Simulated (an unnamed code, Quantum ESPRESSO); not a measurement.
## CdS (Hawleyite): modes at Γ and the response to a field

Wanted: the vibrations of CdS (Hawleyite) at Γ, by two programs.

Calculated with Quantum ESPRESSO 7.5; DFT LDA, scalar-relativistic, plane waves, GBRV ultrasoft pseudopotentials.

## 1. The structure

Symmetry: F-43m, No. 216, cubic system. The conventional cell has a = 5.833 Å, b = 5.833 Å, c = 5.833 Å, α = 90.00°, β = 90.00°, γ = 90.00°. Nearest to Cd lie 4 S at 2.53 Å. Nearest to S lie 4 Cd at 2.53 Å. Farther neighbours and most contacts between anions are not listed.

Structure file:

```cif
data_structure
_symmetry_space_group_name_H-M 'F-43m'
_symmetry_Int_Tables_number 216
_cell_length_a 5.8330
_cell_length_b 5.8330
_cell_length_c 5.8330
_cell_angle_alpha 90.000
_cell_angle_beta 90.000
_cell_angle_gamma 90.000
_cell_volume 198.46
loop_
_atom_site_label
_atom_site_type_symbol
_atom_site_symmetry_multiplicity
_atom_site_Wyckoff_symbol
_atom_site_fract_x
_atom_site_fract_y
_atom_site_fract_z
_atom_site_occupancy
Cd1 Cd 4 a 0.00000 0.00000 0.00000 1
S1 S 4 d 0.25000 0.25000 0.75000 1
```

## 2. A probe with smearing

A cheap run with smearing and empty bands tells whether the crystal has a gap, which decides between fixed occupations and smearing later on.

Input file probe.in:

```
&CONTROL
  calculation = 'scf'
  prefix      = 'x'
  outdir      = './tmp'
  pseudo_dir  = './pseudo'
  tprnfor     = .true.
  tstress     = .true.
  verbosity   = 'high'
/
&SYSTEM
  ibrav       = 0
  nat         = 2
  ntyp        = 2
  ecutwfc     = 40.0
  ecutrho     = 240.0
  occupations = 'smearing'
  smearing    = 'gaussian'
  degauss     = 0.01
/
&ELECTRONS
  conv_thr         = 1.0d-07
  mixing_beta      = 0.7
  electron_maxstep = 100
/
ATOMIC_SPECIES
 Cd    112.4140  Cd.upf
 S      32.0600  S.upf
CELL_PARAMETERS angstrom
    -2.916500000    0.000000000    2.916500000
     0.000000000    2.916500000    2.916500000
    -2.916500000    2.916500000    0.000000000
ATOMIC_POSITIONS crystal
 Cd     0.000000000   0.000000000   0.000000000
 S      0.250000000   0.250000000   0.250000000
K_POINTS automatic
 6 6 6 0 0 0
```

Launch:

```bash
$ OMP_NUM_THREADS=1 mpirun -n 4 pw.x -nk 4 -in probe.in > probe.out
```

What it wrote:

```text
[banners, grids, parts of the stress and lines that vanish by symmetry left out]
Program PWSCF v.7.5
     Message from routine setup:
     using ibrav=0 with symmetry is DISCOURAGED, use correct ibrav instead
[...]
kinetic-energy cutoff     =      40.0000  Ry
     charge density cutoff     =     240.0000  Ry
     scf convergence threshold =      1.0E-07
[...]
Exchange-correlation=  SLA  PZ   NOGX NOGC
                           (   1   1   0   0   0   0   0)
[...]
24 Sym. Ops. (no inversion) found
[...]
(     0          1          0      )
                  (     0          0          1      )
[...]
(  0.0000000  1.0000000  0.0000000 )
                  ( -0.0000000 -0.0000000  1.0000000 )
[...]
(     1          0         -1      )
                  (     0          0         -1      )
[...]
(  0.0000000  1.0000000  0.0000000 )
[...]
(    -1          0          1      )
                  (    -1          0          0      )
[...]
( -0.0000000 -0.0000000  1.0000000 )
                  (  0.0000000 -1.0000000 -0.0000000 )
[...]
number of k points=    16  Gaussian smearing, width (Ry)=  0.0100
[...]
End of self-consistent calculation
[...]
the Fermi energy is     5.7776 ev
!    total energy              =    -138.69665727 Ry
[...]
convergence has been achieved in   7 iterations
[...]
atom    1 type  1   force =     0.00000000   -0.00000000    0.00000000
     atom    2 type  2   force =    -0.00000000    0.00000000   -0.00000000
[...]
Total force =     0.000000     Total SCF correction =     0.000000
[...]
total   stress  (Ry/bohr**3)                   (kbar)     P=      -23.72
[...]
XML data file, charge density, pseudopotentials, collected wavefunctions

   JOB DONE.
```

Elapsed: 2.9 s, on 4 MPI ranks of Arm Neoverse V1, shared host; 11 s of CPU time.

This step gave:

```yaml
volume_per_atom: 24.81 Å³
pressure: -2.372 GPa
gap_on_the_k_mesh: 0.8287 eV
```

A gap of 0.83 eV opens on this mesh, so the crystal is taken as an insulator; the start stands at -2.4 GPa.

## 3. Relaxation

The harmonic expansion starts where the forces on the atoms vanish, and stress shifts the frequencies, so cell and atoms are relaxed with tight thresholds.

Input file relax.in:

```
&CONTROL
  calculation   = 'vc-relax'
  prefix        = 'x'
  outdir        = './tmp'
  pseudo_dir    = './pseudo'
  tprnfor       = .true.
  tstress       = .true.
  forc_conv_thr = 2.0d-05
  etot_conv_thr = 1.0d-07
  nstep         = 40
/
&SYSTEM
  ibrav       = 0
  nat         = 2
  ntyp        = 2
  ecutwfc     = 40.0
  ecutrho     = 240.0
  occupations = 'fixed'
  nbnd        = 11
/
&ELECTRONS
  conv_thr         = 1.0d-11
  mixing_beta      = 0.7
  electron_maxstep = 100
/
&IONS
/
&CELL
  press_conv_thr = 0.1
/
ATOMIC_SPECIES
 Cd    112.4140  Cd.upf
 S      32.0600  S.upf
CELL_PARAMETERS angstrom
    -2.916500000    0.000000000    2.916500000
     0.000000000    2.916500000    2.916500000
    -2.916500000    2.916500000    0.000000000
ATOMIC_POSITIONS crystal
 Cd     0.000000000   0.000000000   0.000000000
 S      0.250000000   0.250000000   0.250000000
K_POINTS automatic
 8 8 8 0 0 0
```

Launch:

```bash
$ OMP_NUM_THREADS=1 mpirun -n 4 pw.x -nk 4 -in relax.in > relax.out
```

What it wrote:

```text
[banners, grids, parts of the stress and lines that vanish by symmetry left out]
[banner, memory and clock lines left out]
Program PWSCF v.7.5

[...]
kinetic-energy cutoff     =      40.0000  Ry
     charge density cutoff     =     240.0000  Ry
     scf convergence threshold =      1.0E-11
[...]
energy convergence thresh.=      1.0E-07
     force convergence thresh. =      2.0E-05
     press convergence thresh. =      1.0E-01
     Exchange-correlation=  SLA  PZ   NOGX NOGC
                           (   1   1   0   0   0   0   0)
[...]
24 Sym. Ops. (no inversion) found
[...]
number of k points=    29
[...]
c_bands:  1 eigenvalues not converged
[...]
c_bands:  3 eigenvalues not converged
     c_bands:  1 eigenvalues not converged
[...]
End of self-consistent calculation
[...]
highest occupied, lowest unoccupied level (ev):     5.3484    6.1792
!    total energy              =    -138.69687318 Ry
[...]
convergence has been achieved in  11 iterations
[...]
atom    1 type  1   force =     0.00000000    0.00000000   -0.00000000
     atom    2 type  2   force =    -0.00000000   -0.00000000   -0.00000000
     Total force =     0.000000     Total SCF correction =     0.000000
[...]
total   stress  (Ry/bohr**3)                   (kbar)     P=      -23.37
[...]
number of bfgs steps    =   0
[...]
CELL_PARAMETERS (angstrom)
[...]
ATOMIC_POSITIONS (crystal)
Cd              -0.0000000000        0.0000000000        0.0000000000
S                0.2500000000        0.2500000000        0.2500000000
[...]
New effective cutoffs (rho, wfc):  241.05   40.31
[...]
End of self-consistent calculation
[...]
highest occupied, lowest unoccupied level (ev):     5.5045    6.3598
!    total energy              =    -138.69740370 Ry
[...]
convergence has been achieved in   7 iterations
[...]
atom    1 type  1   force =    -0.00000000   -0.00000000    0.00000000
     atom    2 type  2   force =     0.00000000    0.00000000   -0.00000000
     Total force =     0.000000     Total SCF correction =     0.000000
[...]
total   stress  (Ry/bohr**3)                   (kbar)     P=      -15.97
[...]
number of bfgs steps    =   1
[...]
CELL_PARAMETERS (angstrom)
[...]
ATOMIC_POSITIONS (crystal)
Cd               0.0000000000        0.0000000000       -0.0000000000
S                0.2500000000        0.2500000000        0.2500000000
[...]
New effective cutoffs (rho, wfc):  243.96   40.79
[...]
End of self-consistent calculation
[...]
highest occupied, lowest unoccupied level (ev):     5.7442    6.6360
!    total energy              =    -138.69780665 Ry
[...]
convergence has been achieved in   8 iterations
[...]
atom    1 type  1   force =     0.00000000    0.00000000   -0.00000000
     atom    2 type  2   force =     0.00000000    0.00000000   -0.00000000
     Total force =     0.000000     Total SCF correction =     0.000000
[...]
total   stress  (Ry/bohr**3)                   (kbar)     P=       -4.02
[...]
number of bfgs steps    =   2
[...]
CELL_PARAMETERS (angstrom)
[...]
ATOMIC_POSITIONS (crystal)
[...]
New effective cutoffs (rho, wfc):  244.94   40.95
[...]
End of self-consistent calculation
[...]
highest occupied, lowest unoccupied level (ev):     5.8252    6.7289
!    total energy              =    -138.69782667 Ry
[...]
convergence has been achieved in   8 iterations
[...]
atom    1 type  1   force =    -0.00000000   -0.00000000    0.00000000
     atom    2 type  2   force =    -0.00000000   -0.00000000    0.00000000
     Total force =     0.000000     Total SCF correction =     0.000000
[...]
total   stress  (Ry/bohr**3)                   (kbar)     P=        0.16
[...]
number of bfgs steps    =   3
[...]
CELL_PARAMETERS (angstrom)
[...]
ATOMIC_POSITIONS (crystal)
[...]
New effective cutoffs (rho, wfc):  244.90   40.95
[...]
End of self-consistent calculation
[...]
highest occupied, lowest unoccupied level (ev):     5.8220    6.7253
!    total energy              =    -138.69782671 Ry
[...]
convergence has been achieved in   5 iterations
[...]
atom    1 type  1   force =     0.00000000    0.00000000   -0.00000000
     atom    2 type  2   force =    -0.00000000    0.00000000    0.00000000
     Total force =     0.000000     Total SCF correction =     0.000000
[...]
total   stress  (Ry/bohr**3)                   (kbar)     P=       -0.00
[...]
bfgs converged in   5 scf cycles and   4 bfgs steps
[...]
End of BFGS Geometry Optimization
     Final enthalpy           =    -138.6978267098 Ry
     File ./tmp/x.bfgs deleted, as requested
[...]
CELL_PARAMETERS (angstrom)
[...]
ATOMIC_POSITIONS (crystal)
Cd               0.0000000000        0.0000000000       -0.0000000000
S                0.2500000000        0.2500000000        0.2500000000
[...]
Final scf calculation at the relaxed structure.
[...]
kinetic-energy cutoff     =      40.0000  Ry
     charge density cutoff     =     240.0000  Ry
     scf convergence threshold =      1.0E-13
[...]
press convergence thresh. =      1.0E-01
     Exchange-correlation=  SLA  PZ   NOGX NOGC
                           (   1   1   0   0   0   0   0)
[...]
24 Sym. Ops. (no inversion) found
[...]
number of k points=    29
[...]
c_bands:  1 eigenvalues not converged
     c_bands:  1 eigenvalues not converged
[...]
End of self-consistent calculation
[...]
highest occupied, lowest unoccupied level (ev):     5.8220    6.7253
!    total energy              =    -138.69768561 Ry
[...]
convergence has been achieved in  15 iterations
[...]
atom    1 type  1   force =     0.00000000   -0.00000000    0.00000000
     atom    2 type  2   force =    -0.00000000    0.00000000   -0.00000000
     Total force =     0.000000     Total SCF correction =     0.000000
[...]
total   stress  (Ry/bohr**3)                   (kbar)     P=       -0.92
[...]
XML data file, charge density, pseudopotentials, collected wavefunctions
```

It took 20 s on 4 MPI ranks; 78 s of CPU time.

Relaxation path:

| step | energy less that of the first step (eV) | largest force (eV/Å) | pressure (GPa) | volume (Å³) |
| --- | --- | --- | --- | --- |
| 1 | 0.0000 | 0.0000 | -2.34 | 49.62 |
| 2 | -0.0072 | 0.0000 | -1.60 | 49.03 |
| 3 | -0.0127 | 0.0000 | -0.40 | 48.15 |
| 4 | -0.0130 | 0.0000 | 0.02 | 47.86 |
| 5 | -0.0130 | 0.0000 | 0.00 | 47.88 |
| 6 | -0.0111 | 0.0000 | -0.09 | 47.88 |

| conventional cell, symmetrised | before | after | change |
| --- | --- | --- | --- |
| a (Å) | 5.833 | 5.764 | -1.2 % |
| b (Å) | 5.833 | 5.764 | -1.2 % |
| c (Å) | 5.833 | 5.764 | -1.2 % |
| volume (Å³/atom) | 24.81 | 23.94 | -3.5 % |

Final coordinates:

```
CELL_PARAMETERS angstrom
-2.88201 0.00000 2.88201
0.00000 2.88201 2.88201
-2.88201 2.88201 0.00000
ATOMIC_POSITIONS crystal
Cd 0.00000 0.00000 0.00000
S 0.25000 0.25000 0.25000
```

The last row of the table of steps is pw.x's closing run on a basis chosen anew for the final cell, so its energy can jump.

This step gave:

| Quantity | Value |
| --- | --- |
| volume per atom | 23.94 Å³ |
| pressure | -0.09200 GPa |
| gap on the k-mesh | 0.9033 eV |

The volume changes by -3.5 % from the cell with which this run began.

## 4. Self-consistent run for the response

The response is built on this ground state, so it is converged far tighter than an energy would need. With a gap, occupations are fixed, which also allows the response to an electric field.

Input file scf.in:

```
&CONTROL
  calculation = 'scf'
  prefix      = 'x'
  outdir      = './tmp'
  pseudo_dir  = './pseudo'
  tprnfor     = .true.
  tstress     = .true.
/
&SYSTEM
  ibrav       = 0
  nat         = 2
  ntyp        = 2
  ecutwfc     = 40.0
  ecutrho     = 240.0
  occupations = 'fixed'
  nbnd        = 11
/
&ELECTRONS
  conv_thr         = 1.0d-12
  mixing_beta      = 0.7
  electron_maxstep = 100
/
ATOMIC_SPECIES
 Cd    112.4140  Cd.upf
 S      32.0600  S.upf
CELL_PARAMETERS angstrom
    -2.882011186    0.000000000    2.882011186
     0.000000000    2.882011186    2.882011186
    -2.882011186    2.882011186    0.000000000
ATOMIC_POSITIONS crystal
 Cd     0.000000000   0.000000000   0.000000000
 S      0.250000000   0.250000000   0.250000000
K_POINTS automatic
 8 8 8 0 0 0
```

Launch:

```bash
$ OMP_NUM_THREADS=1 mpirun -n 4 pw.x -nk 4 -in scf.in > scf.out
```

What it wrote:

```text
[banners, grids, parts of the stress and lines that vanish by symmetry left out]
[banner, memory and clock lines left out]
Program PWSCF v.7.5

[...]
kinetic-energy cutoff     =      40.0000  Ry
     charge density cutoff     =     240.0000  Ry
     scf convergence threshold =      1.0E-12
[...]
Exchange-correlation=  SLA  PZ   NOGX NOGC
                           (   1   1   0   0   0   0   0)
[...]
24 Sym. Ops. (no inversion) found
[...]
number of k points=    29
[...]
c_bands:  1 eigenvalues not converged
[...]
End of self-consistent calculation
[...]
highest occupied, lowest unoccupied level (ev):     5.8220    6.7253
!    total energy              =    -138.69768561 Ry
[...]
convergence has been achieved in  12 iterations
[...]
atom    1 type  1   force =    -0.00000000    0.00000000   -0.00000000
     atom    2 type  2   force =     0.00000000    0.00000000    0.00000000
     Total force =     0.000000     Total SCF correction =     0.000000
[...]
total   stress  (Ry/bohr**3)                   (kbar)     P=       -0.92
[...]
XML data file, charge density, pseudopotentials, collected wavefunctions
```

It took 5.2 s on 4 MPI ranks.

The cell stands at -0.092 GPa, close enough for phonons.

(Continued in part 2 of 3.)

[Host names and launcher messages were left out of these logs when they were recorded.]

[Logs are printed without paths, hosts, clocks, repeated set-up lines and the standing remarks that a program may print on its own settings, such as how far it seeks lower states.]

[Hosts, paths, dates, database ids (printed as entryN), source tags and the programs' standing remarks are cut or masked in the printed files.]
